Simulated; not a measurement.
# How many bands does the GW gap of Y2CF2 (MXene monolayer) need?

Aim: see how the G0W0 gap of Y2CF2 (MXene monolayer) on PBE moves with empty bands and screening cutoff, and what each rung costs.

Program: an electronic-structure code. Level of theory: G0W0 on PBE, plane waves, PAW. Results are calculated unless marked as measured.

**1. The starting structure**

The cell holds 5 atoms: 1 C, 2 Y and 2 F. Cell: a = 3.555 Å, b = 3.555 Å, c = 33.400 Å, α = 90.0°, β = 90.0°, γ = 120.0°. It derives from C1F2Y2. Vacuum lies along c.

The structure was relaxed with PBE-D3(BJ). The runs that relaxed it are not among those shown. The default PAW set here is soft_2. Its files were made with PBE. The Coulomb interaction is cut off across the vacuum.

**2. 122 empty bands, screening to 28 eV**

Now the one-shot GW correction: screening in the RPA, then the self-energy of the levels asked for.

The input, input.yaml:

```yaml
crystal:
  lattice:
    - [3.5545917742, 0.0, 0.0]
    - [-1.7772958871, 3.0783667766, 0.0]
    - [0.0, 0.0, 33.4]
  atoms:
    - { symbol: C, position: [0.0, 0.0, 0.5] }
    - { symbol: "Y", position: [0.3333333333, 0.6666666667, 0.5410538645] }
    - { symbol: "Y", position: [0.6666666667, 0.3333333333, 0.4589461355] }
    - { symbol: F, position: [0.6666666667, 0.3333333333, 0.5762566794] }
    - { symbol: F, position: [0.3333333333, 0.6666666667, 0.4237433206] }
  periodic: [true, true, false]
kpoints:
  mp_grid: { grid: [6, 6, 1] }
hamiltonian:
  xc: pbe
scf:
  occupations: { method: fixed }
gw:
  n_empty_bands: 122
  ecut_chi: 28
  qp_bands: [v2, c2]
  qp_kpoints: band_edges
  screening: { model: contour_deformation }
```

On the command line:

```console
> dft run input.yaml --threads 4 --pin off --max-ram 17510MiB --backend cpu --events-out ev --progress --plain --runs-dir out
```

Numbers of over 12 decimals in the logs are rounded to 6 here.

The log of the run:

```text
Engine: dft, aarch64-unknown-linux-gnu
Pseudopotentials: kind: paw
Pseudopotential: C, paw, valence charge 4, recommended cutoff 420 eV (normal), C.paw
Pseudopotential: Y, paw, valence charge 11, recommended cutoff 420 eV (normal), Y.paw
Pseudopotential: F, paw, valence charge 7, recommended cutoff 420 eV (normal), F.paw
Functional definition: PBE
  parameter kappa = 0.804
  parameter beta = 0.066725
  exchange = pbe_x(kappa = kappa, mu = beta*pi^2/3)
  correlation = pbe_c(beta = beta)
Crystal: 5 atoms, lattice volume = 365.474 Å³
Basis set: ecut = 420 eV, 7053 PW (Γ)
Bands: 25, of which v1, the nominal top of the filled ones, is band 20 counted from 1 (19 counted from 0)
Symmetry: 12 space group operations
Space group: P-3m1 (ITA 164), of the structure as read, at distance tolerance 7.1e-5 Å
k-points: 7 of 36
Non-local potential: C, projectors of the file, l = 0: 2, l = 1: 2, l = 2: 1
Non-local potential: Y, projectors of the file, l = 0: 3, l = 1: 2, l = 2: 2, l = 3: 1
Non-local potential: F, projectors of the file, l = 0: 2, l = 1: 2, l = 2: 1
PAW form: soft (Blöchl's): semilocal exchange-correlation on the pseudo side does not see the compensation charge
PAW one-centre angular grid: C, 110 points (default); XC on 64 Gauss nodes
PAW one-centre angular grid: Y, 590 points (default); XC on 64 Gauss nodes
PAW one-centre angular grid: F, 110 points (default); XC on 64 Gauss nodes
Initial density: superposition of atomic densities (neutral atoms: chi_scale 0, normalization atom), corrected by the library's trained network
Initial wavefunctions: pseudopotential atomic-orbital guess
Functional: x = pbe(κ = 0.804, μ = 0.219515), c = pbe(β = 0.066725)
SCF iter   1: F=—  HF=-9571.436690 eV  |F-HF|=—  |Δ(HF+E_count)|=         —  Δρ=2.21e-3  dr2=1.72e-2  ethr=1.77e-3  ⟨swp⟩=7.0  Hψ=919  notcnv=0  defer=20
preconditioner: auto → Resta (q_TF=auto, 1.887 Å⁻¹)  ε∞=1.6  [insulator: Δε(μ)=1.071 eV  Ē_g=14.671 eV  n_scr=20 (ndim 8)  ℏωp=11.0 eV  f_vac=0.768  ε∞_Penn≈1.6  vacuum switching on, ρ_ref=1.6e-2 e/Å³]
SCF iter   2: F=—  HF=-9571.434443 eV  |F-HF|=—  |Δ(HF+E_count)|=   2.25e-3  Δρ=1.12e-3  dr2=5.11e-3  ethr=4.31e-5  ⟨swp⟩=5.0  Hψ=476  notcnv=0  defer=20
SCF iter   3: F=—  HF=-9571.434059 eV  |F-HF|=—  |Δ(HF+E_count)|=   3.84e-4  Δρ=7.46e-4  dr2=2.41e-3  ethr=1.28e-5  ⟨swp⟩=3.3  Hψ=284  notcnv=0  defer=20
SCF iter   4: F=—  HF=-9571.433700 eV  |F-HF|=—  |Δ(HF+E_count)|=   3.59e-4  Δρ=1.07e-4  dr2=3.12e-5  ethr=6.02e-6  ⟨swp⟩=3.1  Hψ=320  notcnv=0  defer=20
SCF iter   5: F=—  HF=-9571.433755 eV  |F-HF|=—  |Δ(HF+E_count)|=   5.55e-5  Δρ=3.95e-5  dr2=4.27e-6  ethr=7.80e-8  ⟨swp⟩=3.0  Hψ=379  notcnv=0  defer=20
SCF iter   6: F=—  HF=-9571.433759 eV  |F-HF|=—  |Δ(HF+E_count)|=   3.41e-6  Δρ=1.67e-5  dr2=1.02e-6  ethr=1.07e-8  ⟨swp⟩=2.9  Hψ=359  notcnv=0  defer=20
SCF iter   7: F=—  HF=-9571.433759 eV  |F-HF|=—  |Δ(HF+E_count)|=   3.03e-7  Δρ=6.00e-6  dr2=1.36e-7  ethr=2.55e-9  ⟨swp⟩=3.3  Hψ=355  notcnv=0  defer=20
SCF iter   8: F=-9571.433759 eV  HF=-9571.433759 eV  |F-HF|=4.68e-9  |Δ(HF+E_count)|=   2.97e-8  Δρ=1.32e-6  dr2=6.78e-9  ethr=2.50e-10  ⟨swp⟩=15.1  Hψ=886  notcnv=0
SCF 1 converged in 8 iterations: F = -9571.433759 eV  dr2 = 6.78e-9
  greatest PAW one-centre occupation: 0.993 electrons in one spin orbital (limit 2), on the Y atom at site 2 (counted from 0), in its partial waves of l = 0
NSCF: frozen V_eff on 7 k-points
G₀W₀ screening: q 1/7
[... further progress lines ...]
SCF converged after 8 iterations
Free energy (F): -9571.433759 eV
Harris-Foulkes:  -9571.433759 eV  (|F-HF|=4.68e-9)
Internal energy: -9571.433759 eV  (E = F + TS)
E sigma→0 (E₀):  -9571.433759 eV
Fermi energy:    -4.278028 eV
--- Per-component energies (eV) ---
  E_band       = -781.453334
  E_kinetic    = 1114.410175
  E_local      = -84269.661767  (includes V_loc(G=0)·N_el)
  E_nonlocal   = 272.408035
  E_hartree    = 41506.157464
  E_xc         = -557.742277
  E_vxc        = -666.693617  (∫ρ·V_xc dr)
  E_paw        = -6150.192797  (= ΣΔE_a)
  E_vpaw       = -244.235274  (= ΣTr[D̂ρ^β])
  E_aug_tail   = 0.004140  (compensation charges beyond the density's cutoff)
  E_ewald      = 38513.183269
  E_smearing   = -0.000000  (= −TS)
  E_closure    = -0.000000  (closes the sum)
  Σ components = -9571.433759   (vs F -9571.433759, Δ=0.00e0)
--- Band table (eV; the first three rows and the last of 7) ---
  k-point 0: bands = [... 16 lower, -9.8752, -5.7817, -4.2780, -4.2780, -1.4474 (-1.4474°), -1.2810, -1.1059, -1.1059, ... 1 higher]
  k-point 1: bands = [... 16 lower, -9.7821, -5.4890, -4.9435, -4.3606, -1.8942, -1.1493 (-1.1492°), -0.8637, -0.6837, ... 1 higher]
  k-point 2: bands = [... 16 lower, -9.8802, -5.6835, -5.0485, -4.4365, -2.8111, -0.4433, 0.1360 (0.1360°), 0.2592, ... 1 higher]
  k-point 6: bands = [... 16 lower, -9.8061, -5.5144, -5.5144, -4.9004, -1.2726, -0.2886, -0.2886, 0.3845, ... 1 higher]
  ° read free of the cell's end (the report's vacuum.weakly_bound_levels)
--- G₀W₀: contour deformation, 6 samples at zero and on the imaginary axis and 2 off it, 36 q-points, 122 empty bands' worth ---
  eigenvalues of the whole cell's RPA ε∞ on this k-mesh (on a slab, of 1 + 4πα/V) = 1.1511, 2.9415, 2.9415; static W/v taken at q = 0 is 0.533286
  bands read: the sum over 142 bands ends inside a degenerate multiplet in 1 slot, whose members it reads at an even weight; the widest, k=6: bands 142 to 143 (counted from 1) at 1/2 each
  gw.qp_kpoints: band_edges: 7 of 7 stored k-points solved, in 1 pass; an edge of the gap read off the rows below is read off those points alone
  `?` marks the rows in doubt; gw_qp.tsv's column doubts and the gw_qp event give each row's grounds
    ik  band        ε_KS         Σx   Σc(E_QP)       V_xc       Z   E_QP_lin       E_QP  E_QP is
     0    19     -4.2780   -17.1634     2.1664   -15.1534  0.7007    -4.1231    -4.1216  root
     0    20     -4.2780   -17.1634     2.1664   -15.1534  0.7007    -4.1231    -4.1216  root
     0    21     -1.4474    -3.7705    -2.6852    -6.9888  0.7873    -0.8933    -0.9143  root
     0    22     -1.2810    -3.9760    -2.6603    -7.1972  0.7835    -0.6956    -0.7201  root
     1    19     -4.9435   -16.4867     2.2925   -14.2589  0.6869    -4.8791    -4.8788  root
     1    20     -4.3606   -16.9000     2.1674   -14.9028  0.6991    -4.1921    -4.1904  root
     1    21     -1.8942    -8.4489    -4.0752   -13.5194  0.7167    -0.7464    -0.8989  root ?
     1    22     -1.1493    -5.1759    -3.2173    -9.1053  0.7583    -0.3912    -0.4372  root
     2    19     -5.0485   -17.1599     2.5950   -14.5149  0.6906    -5.0986    -5.0984  root
     2    20     -4.4365   -16.9026     2.2294   -14.8455  0.6973    -4.2660    -4.2642  root
     2    21     -2.8111    -8.7204    -3.6839   -13.3437  0.7261    -1.7590    -1.8717  root ?
     2    22     -0.4433    -6.7677    -3.8623   -11.5044  0.7299     0.5244     0.4312  root
     3    19     -4.9059   -17.0783     2.5399   -14.5419  0.6928    -4.9024    -4.9024  root
     3    20     -4.4448   -17.0610     2.2668   -14.9591  0.6971    -4.2815    -4.2799  root
     3    21     -3.1674    -8.8427    -3.5198   -13.2645  0.7285    -2.1614    -2.2654  root ?
     3    22      0.0519    -7.7506    -4.5747   -13.3945  0.7103     1.3250     1.1210  root ?
     4    19     -5.1668   -17.1489     2.5624   -14.4902  0.6897    -5.2637    -5.2631  root
     4    20     -4.7318   -16.3410     2.1382   -14.3405  0.6920    -4.5952    -4.5940  root
     4    21     -1.6423    -8.3115    -4.1772   -13.4829  0.7126    -0.4852    -0.6482  root ?
     4    22     -1.6317    -9.5878    -3.9565   -14.5454  0.7082    -0.4604    -0.6305  root ?
     5    19     -4.9963   -16.3969     2.2834   -14.1804  0.6870    -4.9297    -4.9294  root
     5    20     -4.9156   -16.9256     2.5056   -14.4407  0.6914    -4.8949    -4.8948  root
     5    21     -2.2110    -9.2023    -3.7692   -13.9459  0.7145    -1.0977    -1.2366  root ?
     5    22     -0.4712    -8.7805    -4.4604   -14.2926  0.6673     0.6768     0.5804  root
     6    19     -5.5144   -16.9221     2.7108   -14.1913  0.6696    -5.5344    -5.5343  root
     6    20     -4.9004   -16.7489     2.5110   -14.2571  0.6927    -4.8811    -4.8811  root
     6    21     -1.2726    -8.5919    -4.3638   -13.9268  0.6971    -0.1604    -0.3016  root ?
     6    22     -0.2886    -8.7291    -4.4823   -14.4152  0.6659     0.9617     0.9152  root ?
```

Wall time 26 s (4 threads of Arm Neoverse V1, shared host); peak memory 0.92 GiB; 98 s of CPU time.

The column dr2 measures how far the density is from self-consistency, as an energy; F and HF (Harris–Foulkes) agree once it is small.

This step gave:

* bands summed: 142
* plane waves in the screening matrix: 143
* q-points in the mesh: 36
* G0W0 gap on the mesh: 1.856 eV
* k of the valence top: 0, 0, 0
* k of the conduction bottom: 0, -0.5, 0
* starting gap on the mesh: 1.111 eV
* Z at the valence top: 0.7007
* Z at the conduction bottom: 0.7285
* least direct G0W0 gap on the computed points: 2.014 eV

The gap on the mesh goes from 1.11 eV to 1.86 eV, a correction of +0.75 eV. The program marks an edge row as in doubt. Between the two edge states, bare exchange in place of the xc potential would open the gap by 6.43 eV, and correlation takes back 5.69 eV.

**3. 293 empty bands, screening to 50 eV**

Another rung: the empty bands reach about as high as the screening cutoff, so the two stay in balance.

Edit input.yaml of step 2 so:

```diff
@@ -18,5 +18,6 @@
   occupations: { method: fixed }
+  convergence: { dr2_threshold: 1.0e-10 }
 gw:
-  n_empty_bands: 122
-  ecut_chi: 28
+  n_empty_bands: 293
+  ecut_chi: 50.0
   qp_bands: [v2, c2]
```

The log of the run:

```text
[...]
Crystal: 5 atoms, lattice volume = 365.474 Å³
Basis set: ecut = 420 eV, 7053 PW (Γ)
Bands: 25, of which v1, the nominal top of the filled ones, is band 20 counted from 1 (19 counted from 0)
[... 1 set-up line as in the run before ...]
[...]
k-points: 7 of 36
[...]
SCF iter   1: F=—  HF=-9571.436690 eV  |F-HF|=—  |Δ(HF+E_count)|=         —  Δρ=2.21e-3  dr2=1.72e-2  ethr=1.77e-3  ⟨swp⟩=7.0  Hψ=919  notcnv=0  defer=20
[...]
SCF iter  11: F=-9571.433759 eV  HF=-9571.433759 eV  |F-HF|=5.28e-11  |Δ(HF+E_count)|=  9.09e-12  Δρ=3.53e-8  dr2=3.99e-12  ethr=1.00e-12  ⟨swp⟩=3.0  Hψ=363  notcnv=0
SCF 1 converged in 11 iterations: F = -9571.433759 eV  dr2 = 3.99e-12
[...]
NSCF: frozen V_eff on 7 k-points
G₀W₀ screening: q 1/7
[... further progress lines ...]
SCF converged after 11 iterations
Free energy (F): -9571.433759 eV
[...]
Internal energy: -9571.433759 eV  (E = F + TS)
E sigma→0 (E₀):  -9571.433759 eV
Fermi energy:    -4.278027 eV
[...]
--- Band table (eV; the first three rows and the last of 7) ---
  k-point 0: bands = [... 16 lower, -9.8752, -5.7817, -4.2780, -4.2780, -1.4474 (-1.4474°), -1.2810, -1.1059, -1.1059, ... 1 higher]
  k-point 1: bands = [... 16 lower, -9.7821, -5.4890, -4.9435, -4.3606, -1.8942, -1.1492 (-1.1492°), -0.8637, -0.6837, ... 1 higher]
  k-point 2: bands = [... 16 lower, -9.8802, -5.6836, -5.0485, -4.4365, -2.8111, -0.4433, 0.1360 (0.1360°), 0.2593, ... 1 higher]
  k-point 6: bands = [... 16 lower, -9.8061, -5.5144, -5.5144, -4.9003, -1.2726, -0.2886, -0.2886, 0.3845, ... 1 higher]
  ° read free of the cell's end (the report's vacuum.weakly_bound_levels)
[...]
0    19     -4.2780   -17.1634     1.9097   -15.1534  0.6921    -4.3789    -4.3783  root
     0    20     -4.2780   -17.1634     1.9097   -15.1534  0.6921    -4.3789    -4.3783  root
     0    21     -1.4474    -3.7707    -2.7365    -6.9892  0.7860    -0.9492    -0.9654  root
     0    22     -1.2810    -3.9762    -2.7049    -7.1976  0.7820    -0.7447    -0.7645  root
     1    19     -4.9435   -16.4867     2.0399   -14.2589  0.6794    -5.1339    -5.1313  root
     1    20     -4.3606   -16.9000     1.8932   -14.9028  0.6907    -4.4652    -4.4645  root
     1    21     -1.8942    -8.4489    -4.2431   -13.5194  0.7114    -0.9897    -1.0667  root
     1    22     -1.1492    -5.1762    -3.3258    -9.1057  0.7557    -0.5173    -0.5456  root
[...]
6    19     -5.5144   -16.9221     2.4701   -14.1913  0.6591    -5.7808    -5.7751  root
     6    20     -4.9003   -16.7489     2.2420   -14.2571  0.6843    -5.1546    -5.1501  root
     6    21     -1.2726    -8.5919    -4.5121   -13.9268  0.6932    -0.3667    -0.4499  root
     6    22     -0.2886    -8.7291    -4.7345   -14.4152  0.6620     0.6763     0.6629  root
```

Run time: 73 s. Hardware: 4 threads; peak memory 1.9 GiB; 4.7 min of CPU time.

Numbers from this step:

```
bands summed                                 : 313
plane waves in the screening matrix          : 279
q-points in the mesh                         : 36
G0W0 gap on the mesh                         : 1.961 eV
k of the valence top                         : 0, 0, 0
k of the conduction bottom                   : 0, -0.5, 0
starting gap on the mesh                     : 1.111 eV
Z at the valence top                         : 0.6921
Z at the conduction bottom                   : 0.7224
least direct G0W0 gap on the computed points : 2.144 eV
```

Against the run with 6×6×1 mesh, 122 empty bands, screening to 28 eV, the gap moves by +0.10 eV.

**4. Convergence and cost**

Times are wall times on 4 threads of Arm Neoverse V1, shared host, good to a factor of about two.

```csv
mesh,files,frequency,bands summed,cutoff (eV),start (eV),G0W0 (eV),time,host memory (GiB)
6×6×1,default PAW,contour deformation,142,28,1.111,1.856,26 s,0.92
6×6×1,default PAW,contour deformation,313,50,1.111,1.961,73 s,1.9
```

How the two edges are built up, in eV (the quasiparticle level is the starting level plus Σx plus Σc less Vxc):

```csv
run,edge,start,Σx,Σc,Vxc,Z,QP
142 bands,valence top,-4.28,-17.16,2.17,-15.15,0.70,-4.12
142 bands,conduction bottom,-3.17,-8.84,-3.52,-13.26,0.73,-2.27
313 bands,valence top,-4.28,-17.16,1.91,-15.15,0.69,-4.38
313 bands,conduction bottom,-3.17,-8.84,-3.67,-13.26,0.72,-2.42
```

**5. What came out**

```
142 bands, 28 eV : 1.856 eV
313 bands, 50 eV : 1.961 eV
mesh and start   : 6×6×1, PBE
```

In words: From 142 to 313 bands the gap moves by +0.10 eV while the time grows 2.8-fold. Σc changes by −0.26 eV at the valence top and −0.15 eV at the conduction bottom, so the levels themselves move more than the gap between them. The mesh in the plane is coarse for a sheet; gap and any exciton binding can still move on denser ones. The many-body steps are scalar-relativistic: spin-orbit coupling is not in them.

[Paths, hosts, dates, memory and timing lines, banners, echoed tables and standing remarks are left out of the program output.]

[Logs are printed without paths, hosts, clocks, repeated set-up lines and the standing remarks that a program may print on its own settings, such as how far it seeks lower states.]

[Runs of the session that timed out or met a known fault of the program may be left out.]

[Cells called generated may have been cut or substituted from an entry of the Crystallography Open Database or the Materials Project.]

[Hosts, paths, dates, database ids (printed as entryN), source tags and the programs' standing remarks are cut or masked in the printed files.]
